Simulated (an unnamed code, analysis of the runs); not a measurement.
# Scatterers in a linear B chain, part 2 of 5

Wanted: T(E), conductance and thermopower of the chain with each of a few defects.

unnamed code; DFT PBE, plane waves, PAW; relaxation of a chain's period (the session's first sound run).

So far. Step 2 (Relaxation of atoms and period): The cell's length comes to 1.549 Å with no moment.

**3. The wire at its relaxed period**

This step: DFT PBE, plane waves, PAW; channels and complex bands of a perfect chain (unnamed code).

At the relaxed period the Bloch states of the perfect chain are found at each energy: those that move forward count the open channels, and those that decay describe how a disturbance dies away inside the wire itself. An energy step of 0.035 eV is under the 0.039 eV that the program asks for its thermal average at 300 K.

Contents of input.yaml:

```yaml
crystal:
  lattice:
    - [7.5, 0.0, 0.0]
    - [0.0, 7.5, 0.0]
    - [0.0, 0.0, 1.5490475457]
  atoms:
    - { symbol: B, position: [0.5, 0.5, 0.0] }
kpoints:
  mp_grid: { grid: [1, 1, 52] }
scf:
  occupations: { method: fermi_dirac, width: 0.05 }
hamiltonian:
  xc: pbe
output:
  transmission:
    e_range: [-2, 2]
    de: 0.035
    kmesh: [1, 1]
    reduced_basis: true
    leads: [[0, 0]]
```

Started as:

```bash
> dft run input.yaml --threads 4 --pin off --max-ram 8192MiB --backend cpu --events-out ev --progress --plain --runs-dir out
```

Numbers of over 12 decimals in the logs are rounded to 6 here.

Log:

```text
[...]
Crystal: 1 atoms, lattice volume = 87.134 Å³
Basis set: ecut = 420 eV, 1725 PW (Γ)
Bands: 6, of which v1, the nominal top of the filled ones, is band 2 counted from 1 (1 counted from 0)
Symmetry: 16 space group operations
[...]
k-points: 27 of 52
[...]
SCF iter   1: F=—  HF=-154.235890 eV  |F-HF|=—  |Δ(HF+E_count)|=         —  Δρ=3.21e-3  dr2=5.28e-3  ethr=1.77e-3  ⟨swp⟩=5.7  Hψ=1424  notcnv=0
[...]
SCF iter   6: F=-154.238444 eV  HF=-154.238444 eV  |F-HF|=1.10e-11  |Δ(HF+E_count)|=   4.75e-9  Δρ=3.44e-8  dr2=1.69e-12  ethr=5.06e-11  ⟨swp⟩=4.0  Hψ=841  notcnv=0
SCF 1 converged in 6 iterations: F = -154.238444 eV  dr2 = 1.69e-12
[...]
transmission: 2 of 12 steps passed
transmission: 4 of 12 steps passed
[...]
transmission: 12 of 12 steps passed
SCF converged after 6 iterations
Free energy (F): -154.238444 eV
[...]
Internal energy: -154.235212 eV  (E = F + TS)
E sigma→0 (E₀):  -154.236828 eV
Entropy (-TS):   -0.003232 eV (-3.232 meV/atom)
Fermi energy:    -4.521079 eV
[...]
--- Band table (eV; the first three rows and the last of 27) ---
[...]
--- Transmission ---
  basis      : 497 plane waves across, 2 finite elements along
  points     : 1, standing for a mesh of 1 x 1
  filling    : by the input's occupations and mesh, since the crystals that have channels conduct as metals do. If one of these is a semiconductor, that mesh has misplaced its level
  energies   : 115 from -2.000000 to 1.990000 eV about the Fermi level, 0.035000 eV apart; the leads are filled to 0.000000 eV, and channels, transmission and decay are at -0.005000 eV
  crystal 0  : B1, at the sites [0, 0], period 1.5490 Å: whole cells are its period
    offset         : up to 0.0000 Å between an atom of the period and one for which it stands
    filled         : 5.4 meV over the level at which it is neutral
    channels       : 2.000000e0 a spin
    conductance    : 2.7549e14 S/m² at 300 K; may be off by some 0.0 % by where its bands' edges are placed, 0.0 % from the distance to neutral
```

The job ended after 2.7 s (4 threads of AMD EPYC 9R14 (Zen 4), shared host; peak memory 0.39 GiB).

Numbers from this step:

```
channels at the energy nearest the Fermi level, one spin : 2
conductance of the lead as this run defines it           : 2.000 G₀
band gap                                                 : 0 eV
```

The open channels of the lead, one spin by energy, zero at the Fermi level:

```csv
energy (eV),"open channels of the lead, one spin"
-2.00,0
-1.90,0
-1.79,0
-1.69,0
-1.58,0
-1.48,0
-1.37,0
-1.23,0
-1.12,0
-1.02,0
-0.92,2
-0.81,2
-0.70,2
-0.60,2
-0.49,2
-0.39,2
-0.28,2
-0.18,2
-0.07,2
-0.01,2
0.07,2
0.17,2
0.28,2
0.38,2
0.48,2
0.59,2
0.69,2
0.80,2
0.91,2
1.01,2
1.11,2
1.22,2
1.36,2
1.47,2
1.57,2
1.68,2
1.78,2
1.89,2
1.99,2
```

The slowest values at each energy, most degenerate partners merged, listed up to 1.5 1/Å. The Im kz of the slowest decaying states by energy, zero at the Fermi level:

```
energy (eV)  decay 1 (Å⁻¹)  decay 2 (Å⁻¹)  decay 3 (Å⁻¹)  decay 4 (Å⁻¹)
     -2.000          0.293          0.537           1.35           1.50
     -1.790          0.342          0.480           1.33           1.48
     -1.615          0.376          0.428           1.31           1.46
     -1.405          0.355          0.411           1.29           1.45
     -1.195          0.262          0.442           1.27           1.43
     -0.985          0.106          0.468           1.24           1.41
     -0.810          0.488           1.23           1.39           1.49
     -0.600          0.509           1.20           1.37           1.47
     -0.390          0.528           1.18           1.35           1.45
     -0.215          0.542           1.16           1.33           1.43
     -0.005          0.558           1.13           1.31           1.41
      0.205          0.571           1.11           1.29           1.39
      0.415          0.584           1.08           1.27           1.37
      0.590          0.593           1.06           1.25           1.36
      0.800          0.603           1.03           1.23           1.34
      1.010          0.611           1.00           1.21           1.32
      1.185          0.617          0.980           1.19           1.30
      1.395          0.624          0.951           1.16           1.28
      1.605          0.629          0.920           1.14           1.26
      1.815          0.634          0.889           1.12           1.23
```

By hand: the program gives 2.7549 × 10^14 S/m² over the cell's cross-section of 56.25 Å² = 5.625 × 10^-19 m², so one cell conducts 1.550 × 10^-4 S. Divided by G0 = 2e²/h = 7.748 × 10^-5 S this is 2.00 G0, a resistance of 6.45 kΩ.

At the computed energy nearest the Fermi level there are 2 channels a spin, and the thermal average gives 2.00 G₀.

**4. The open system, 16 atoms, defect one atom moved sideways, not relaxed**

This step: DFT PBE, plane waves, PAW; transmission of a junction in a chain (unnamed code).

System of this step: linear B chain, one atom moved sideways, not relaxed. The cell holds 16 atoms: 16 B. Cell: a = 7.500 Å, b = 7.500 Å, c = 24.785 Å, α = 90.0°, β = 90.0°, γ = 90.0°. Regions: held atoms, 8 atoms (8 B); free atoms, 8 atoms (8 B). Vacuum lies along a and b. The structure's axis is c.

The cell is now read as a scatterer between two semi-infinite leads, named by two sites one period apart. The scattering states in its self-consistent potential are matched to the leads' states at each energy. One point across is taken, as for a wire in vacuum.

Contents of input.yaml:

```yaml
crystal:
  lattice:
    - [7.5, 0.0, 0.0]
    - [0.0, 7.5, 0.0]
    - [0.0, 0.0, 24.7847607315]
  atoms:
    - { symbol: B, position: [0.5, 0.5, 0.0] }
    - { symbol: B, position: [0.5, 0.5, 0.0625] }
    - { symbol: B, position: [0.5, 0.5, 0.125] }
    - { symbol: B, position: [0.5, 0.5, 0.1875] }
    - { symbol: B, position: [0.5, 0.5, 0.25] }
    - { symbol: B, position: [0.5, 0.5, 0.3125] }
    - { symbol: B, position: [0.5, 0.5, 0.375] }
    - { symbol: B, position: [0.5, 0.5, 0.4375] }
    - { symbol: B, position: [0.606666667, 0.5, 0.5] }
    - { symbol: B, position: [0.5, 0.5, 0.5625] }
    - { symbol: B, position: [0.5, 0.5, 0.625] }
    - { symbol: B, position: [0.5, 0.5, 0.6875] }
    - { symbol: B, position: [0.5, 0.5, 0.75] }
    - { symbol: B, position: [0.5, 0.5, 0.8125] }
    - { symbol: B, position: [0.5, 0.5, 0.875] }
    - { symbol: B, position: [0.5, 0.5, 0.9375] }
kpoints:
  mp_grid: { grid: [1, 1, 5] }
scf:
  occupations: { method: fermi_dirac, width: 0.05 }
hamiltonian:
  xc: pbe
output:
  transmission:
    e_range: [-2, 2]
    de: 0.035
    kmesh: [1, 1]
    reduced_basis: true
    leads: [[15, 0]]
  dos: { projected: true, e_range: [-4, 3] }
  write_potential: true
  write_density: true
  volumetric_format: npy
  elf: true
```

Log:

```text
[...]
Crystal: 16 atoms, lattice volume = 1394.143 Å³
Basis set: ecut = 420 eV, 27227 PW (Γ)
Bands: 40, of which v1, the nominal top of the filled ones, is band 24 counted from 1 (23 counted from 0)
Symmetry: 4 space group operations
[...]
k-points: 3 of 5
[...]
SCF iter   1: F=—  HF=-2466.213097 eV  |F-HF|=—  |Δ(HF+E_count)|=         —  Δρ=3.89e-3  dr2=1.20e0  ethr=1.77e-3  ⟨swp⟩=14.0  Hψ=859  notcnv=0  defer=7
[...]
SCF iter   8: F=-2466.185428 eV  HF=-2466.185428 eV  |F-HF|=1.28e-10  |Δ(HF+E_count)|=   6.36e-9  Δρ=4.55e-7  dr2=4.54e-9  ethr=2.08e-10  ⟨swp⟩=3.0  Hψ=260  notcnv=0
SCF 1 converged in 8 iterations: F = -2466.185428 eV  dr2 = 4.54e-9
[...]
transmission: 31 of 186 steps passed
transmission: 62 of 186 steps passed
[...]
transmission: 186 of 186 steps passed
WARN: The output density's exchange-correlation potential varies sharply where the density is thin. Do not read a vacuum level from v_tot or v_xc, or from such a field of the output density. On a cell that repeats whose density bears no net charge and no dipole along the vacuum's axis use v_es (v_loc + v_h of the components); under efield.dipole_correction with no amplitude use v_es + v_field, which holds any externa [...]
SCF converged after 8 iterations
Free energy (F): -2466.185428 eV
[...]
Internal energy: -2466.116712 eV  (E = F + TS)
E sigma→0 (E₀):  -2466.151070 eV
Entropy (-TS):   -0.068716 eV (-4.295 meV/atom)
Fermi energy:    -4.479997 eV
[...]
--- Band table (eV) ---
  k-point 0: bands = [... 20 lower, -5.1678, -5.1225, -4.5437, -4.5067, -4.4593, -4.4161, -3.4989, -3.3492, ... 12 higher]
  k-point 1: bands = [... 20 lower, -5.0807, -5.0528, -4.6732, -4.6393, -4.3148, -4.2652, -3.6722, -3.5782, ... 12 higher]
  k-point 2: bands = [... 20 lower, -4.9667, -4.9446, -4.8183, -4.7847, -4.1280, -4.0642, -3.8859, -3.8164, ... 12 higher]
--- Transmission ---
  basis      : 497 plane waves across, 31 finite elements along
  points     : 1, standing for a mesh of 1 x 1
[...]
crystal 0  : B1, at the sites [15, 0], period 1.5490 Å, over 23.24 Å; its Hamiltonian steps by up to 2.4 meV
[...]
filled         : 3.0 meV over the level at which it is neutral
    channels       : 2.000000e0 a spin
[...]
junction   : crystal 0 to crystal 0, 0.20 to 23.43 Å
    transmission   : 1.819684e0 a spin
    error estimate : 1.625912e-4 a spin from the reduction of the transverse basis, at the most 3.071679e-4 at -0.775000 eV
    conductance    : 2.5062e14 S/m² at 300 K (2.5062e14 on every other energy)
    error estimate : 0.0 % from the energy spacing and 0.0 % from band edges of the leads and from resonances (wavevectors taken as independent; lower de), 0.0 % from the reduction of the transverse basis, 0.0 % from the steps of its leads' Hamiltonians or their offsets (lay more layers), 0.0 % from the distance to neutral
    resistance     : 3.6019e-4 Ω µm² beyond half of each lead's own
```

It took 16 s on 4 threads; peak memory 1.3 GiB; 55 s of CPU time.

This step gave:

| Quantity | Value |
| --- | --- |
| energy at zero smearing | -2466.1511 eV |
| transmission at the energy nearest the Fermi level, one spin | 1.820 |
| step of the lead's Hamiltonian | 2.4 meV |
| conductance of the junction | 1.819 G₀ |

The transmission, one spin by energy, zero at the Fermi level:

```csv
energy (eV),"transmission, one spin"
-2.000,0
-1.895,0
-1.790,0
-1.685,0
-1.615,0
-1.510,0
-1.405,0
-1.300,0
-1.195,0
-1.090,0
-0.985,0
-0.915,1.31
-0.810,1.67
-0.705,1.73
-0.600,1.75
-0.495,1.76
-0.390,1.78
-0.285,1.80
-0.215,1.81
-0.110,1.82
-0.005,1.82
0.065,1.82
0.100,1.82
0.205,1.82
0.310,1.82
0.415,1.82
0.485,1.82
0.590,1.82
0.695,1.82
0.800,1.82
0.905,1.82
1.010,1.82
1.115,1.82
1.185,1.82
1.290,1.81
1.395,1.81
1.500,1.80
1.605,1.80
1.710,1.79
1.815,1.78
1.885,1.77
```

The open channels of the lead, one spin by energy, zero at the Fermi level:

(Unchanged from step 3.)

Projected DOS an atom over height of the atomic layer and energy from the Fermi level. Layers: B B B B B B B B B B B B B B B B (hydrogen named only where alone); broadened by a Gaussian of 0.15 eV, since few k-points sample the long cell.

Ten even steps from '0' (0.00 states/eV) to '9' (1.35 states/eV), each cell a mean:
```
2322323242323223
1222222232222222
3223223343322322
3223223343322322
3333333343333333
3333334444433333
4444444454444444
5544555555555445
7777788777887777
8889988777889988
2222222222222222
0000000000000000
0000000000000000
0000001353100000
0000012696210000
1110000121000011
4443210000012344
2234421000124432
1122321000123221
3211232111232112
1111121000121111
1221122111221122
```
Columns: height of the atomic layer (Å) from 0 to 23.2; rows upwards: energy from the Fermi level (eV) from -3.98 to 1.47.

Electrostatic potential energy in the ca plane at fractional y = 0.500, with atoms of B within 0.2 Å of it. With pseudopotentials it is smooth inside the atoms' cores, unlike the true potential.

Ten even steps from '0' (-56 eV) to '9' (1 eV), each cell a mean:
```
99999999999999999999999999999999999999999999
99999999999999999999999999999999999999999999
99999999999999999999999999999999999999999999
99999999999999999999999999999999999999999999
99999999999999999999999999999999999999999999
99999999987799999999999999999999999999999999
99999999841389999999999999999999999999999999
98889888710068888888898889888988898889888898
73267425730276237633673267425752476237733674
50035001776772005400450026101620053005400350
61046203899984016500561046203630264016510461
86678757999997668866886678767876787668866886
99999989999999899999999999999999999999999999
99999999999999999999999999999999999999999999
99999999999999999999999999999999999999999999
99999999999999999999999999999999999999999999
99999999999999999999999999999999999999999999
99999999999999999999999999999999999999999999
99999999999999999999999999999999999999999999
99999999999999999999999999999999999999999999
```
Columns run along c (16.0 Å, from fractional 0.35 to 1.00 of the cell; values clipped at the 3rd and 97th percentile), rows up along a (7.5 Å). Atoms in or near the plane, at fractional coordinates: B at (0.38, 0.50), B at (0.44, 0.50), B at (0.50, 0.61), B at (0.56, 0.50), B at (0.62, 0.50), B at (0.69, 0.50), B at (0.75, 0.50), B at (0.81, 0.50), B at (0.88, 0.50), B at (0.94, 0.50).

ELF in the ca plane at fractional y = 0.500, with atoms of B within 0.2 Å of it. It is the smooth field of the valence electrons, not physical close to the nuclei.

Values, 11 rows by 16 columns, each cell a mean:
```
0.00 0.00 0.04 0.12 0.10 0.02 0.00 0.00 0.00 0.00 0.00 0.00 0.00 0.00 0.00 0.00
0.03 0.02 0.21 0.46 0.42 0.12 0.02 0.03 0.04 0.05 0.05 0.04 0.03 0.03 0.04 0.04
0.16 0.12 0.46 0.75 0.73 0.30 0.12 0.18 0.18 0.23 0.22 0.18 0.18 0.18 0.18 0.22
0.49 0.43 0.66 0.63 0.79 0.51 0.44 0.54 0.48 0.58 0.58 0.48 0.54 0.53 0.48 0.59
0.59 0.77 0.62 0.57 0.81 0.56 0.64 0.76 0.54 0.72 0.75 0.54 0.74 0.69 0.54 0.79
0.48 0.83 0.39 0.73 0.81 0.40 0.59 0.74 0.41 0.65 0.70 0.40 0.70 0.64 0.40 0.77
0.59 0.80 0.59 0.54 0.63 0.65 0.65 0.73 0.59 0.72 0.75 0.58 0.72 0.70 0.58 0.77
0.35 0.46 0.45 0.29 0.35 0.48 0.38 0.40 0.40 0.46 0.47 0.39 0.42 0.42 0.39 0.47
0.09 0.12 0.14 0.08 0.10 0.15 0.10 0.11 0.13 0.15 0.15 0.12 0.12 0.12 0.12 0.15
0.01 0.01 0.01 0.01 0.01 0.02 0.01 0.02 0.02 0.03 0.02 0.02 0.02 0.02 0.02 0.02
0.00 0.00 0.00 0.00 0.00 0.00 0.00 0.00 0.00 0.00 0.00 0.00 0.00 0.00 0.00 0.00
```
Columns run along c (16.0 Å, from fractional 0.35 to 1.00 of the cell), rows up along a (7.5 Å). Atoms in or near the plane, at fractional coordinates: B at (0.38, 0.50), B at (0.44, 0.50), B at (0.50, 0.61), B at (0.56, 0.50), B at (0.62, 0.50), B at (0.69, 0.50), B at (0.75, 0.50), B at (0.81, 0.50), B at (0.88, 0.50), B at (0.94, 0.50).

Valence density in the ca plane at fractional y = 0.500, with atoms of B within 0.2 Å of it. It is the smooth field of the valence electrons, not physical close to the nuclei.

Values in e/Å³, 11 rows by 16 columns, each cell a mean:
```
0.0 0.0 0.0 0.0 0.0 0.0 0.0 0.0 0.0 0.0 0.0 0.0 0.0 0.0 0.0 0.0
0.0 0.0 0.0 0.0 0.0 0.0 0.0 0.0 0.0 0.0 0.0 0.0 0.0 0.0 0.0 0.0
0.0 0.0 0.0 0.1 0.1 0.0 0.0 0.0 0.0 0.0 0.0 0.0 0.0 0.0 0.0 0.0
0.1 0.1 0.2 0.4 0.4 0.1 0.1 0.1 0.1 0.1 0.1 0.1 0.1 0.1 0.1 0.1
0.5 0.6 0.6 0.7 0.8 0.5 0.5 0.6 0.5 0.6 0.6 0.5 0.6 0.6 0.5 0.6
0.8 1.1 0.6 0.5 0.6 0.7 0.9 1.0 0.7 0.9 1.0 0.7 1.0 0.9 0.7 1.0
0.3 0.4 0.3 0.1 0.2 0.3 0.4 0.4 0.4 0.4 0.4 0.3 0.4 0.4 0.3 0.4
0.0 0.1 0.0 0.0 0.0 0.0 0.1 0.1 0.1 0.1 0.1 0.1 0.1 0.1 0.1 0.1
0.0 0.0 0.0 0.0 0.0 0.0 0.0 0.0 0.0 0.0 0.0 0.0 0.0 0.0 0.0 0.0
0.0 0.0 0.0 0.0 0.0 0.0 0.0 0.0 0.0 0.0 0.0 0.0 0.0 0.0 0.0 0.0
0.0 0.0 0.0 0.0 0.0 0.0 0.0 0.0 0.0 0.0 0.0 0.0 0.0 0.0 0.0 0.0
```
Columns run along c (16.0 Å, from fractional 0.35 to 1.00 of the cell), rows up along a (7.5 Å). Atoms in or near the plane, at fractional coordinates: B at (0.38, 0.50), B at (0.44, 0.50), B at (0.50, 0.61), B at (0.56, 0.50), B at (0.62, 0.50), B at (0.69, 0.50), B at (0.75, 0.50), B at (0.81, 0.50), B at (0.88, 0.50), B at (0.94, 0.50).

By hand: the program gives 2.5062 × 10^14 S/m² over the cell's cross-section of 56.25 Å² = 5.625 × 10^-19 m², so one cell conducts 1.410 × 10^-4 S. Divided by G0 = 2e²/h = 7.748 × 10^-5 S this is 1.82 G0, a resistance of 7.09 kΩ.

The conductance is 1.82 G₀, with 2 channels a spin open in the lead. The lead's Hamiltonian steps by 2.4 meV, which the program lets pass, though it counts in the error estimate.

**5. Conductance and thermopower from T(E), 16 atoms**

This step: Landauer integrals over the computed T(E), interpolated linearly between its energies (analysis of the runs above).

Conductance and thermopower are moments of T(E) over the thermal window; sliding the window along E stands for a gate that leaves T(E) rigid.

Numbers from this step:

```
conductance at 300 K, interpolated from T(E) : 1.819 G₀
thermopower at 300 K                         : -0.06622 μV/K
Lorenz number over L0                        : 0.9989
```

T(E) held rigid; rough near sharp steps of T(E). Conductance at 300 K against shift of the leads' level:

```
shift of the leads' level (eV)  conductance at 300 K (G₀)
                         -1.05                     0.0155
                         -0.95                      0.478
                         -0.85                       1.52
                         -0.75                       1.70
                         -0.70                       1.73
                         -0.60                       1.75
                         -0.50                       1.76
                         -0.40                       1.78
                         -0.30                       1.80
                         -0.20                       1.81
                         -0.10                       1.82
                         -0.05                       1.82
                          0.05                       1.82
                          0.15                       1.82
                          0.25                       1.82
                          0.35                       1.82
                          0.45                       1.82
                          0.55                       1.82
                          0.65                       1.82
                          0.70                       1.82
                          0.80                       1.82
                          0.90                       1.82
                          1.00                       1.82
                          1.10                       1.82
                          1.20                       1.82
                          1.30                       1.81
                          1.35                       1.81
                          1.45                       1.81
                          1.55                       1.80
                          1.65                       1.79
```

T(E) held rigid; rough near sharp steps of T(E). Thermopower at 300 K against shift of the leads' level:

```csv
shift of the leads' level (eV),thermopower at 300 K (μV/K)
-1.05,-471
-0.90,-67.8
-0.80,-8.38
-0.65,-0.884
-0.55,-0.727
-0.40,-0.708
-0.30,-0.566
-0.15,-0.286
0.00,-0.0662
0.10,0.0186
0.25,0.0610
0.35,0.0498
0.50,0.00950
0.60,-0.0155
0.75,-0.0310
0.90,-0.0144
1.00,0.0130
1.15,0.0704
1.25,0.115
1.40,0.187
1.50,0.236
1.65,0.310
```

The two levels move by half the bias each and T(E) is held rigid. The current from the zero-bias T(E) by bias:

```
bias (V)  current from the zero-bias T(E) (μA)
   0.000                                     0
   0.100                                  14.1
   0.200                                  28.2
   0.300                                  42.3
   0.400                                  56.3
   0.500                                  70.4
   0.600                                  84.4
   0.700                                  98.4
   0.800                                   112
   0.900                                   126
   1.000                                   140
   1.100                                   154
   1.200                                   168
   1.300                                   182
   1.400                                   195
   1.500                                   209
   1.600                                   223
   1.700                                   236
   1.800                                   248
   1.900                                   258
   2.000                                   266
```

By hand, Mott's formula: S = −(π²k²T/3e) d ln T/dE, and π²k²T/3e = 7.33 μV/K × eV at 300 K. The computed T is 1.82 at -0.075 eV and 1.82 at +0.065 eV, so d ln T/dE ≈ 0.00923 per eV and S ≈ -0.0676 μV/K, against -0.0662 from the integrals.

The thermopower is -0.0662 μV/K. The Lorenz ratio is 1.00, where the Wiedemann-Franz law gives 1. Moving the level by up to 0.1 eV either way gives -0.20 to 0.019 μV/K.

(Part 2 of 5 ends here.)

[Logs are printed without paths, hosts, clocks, repeated set-up lines and the standing remarks that a program may print on its own settings, such as how far it seeks lower states.]

[Hosts, paths, dates, database ids (printed as entryN), source tags and the programs' standing remarks are cut or masked in the printed files.]
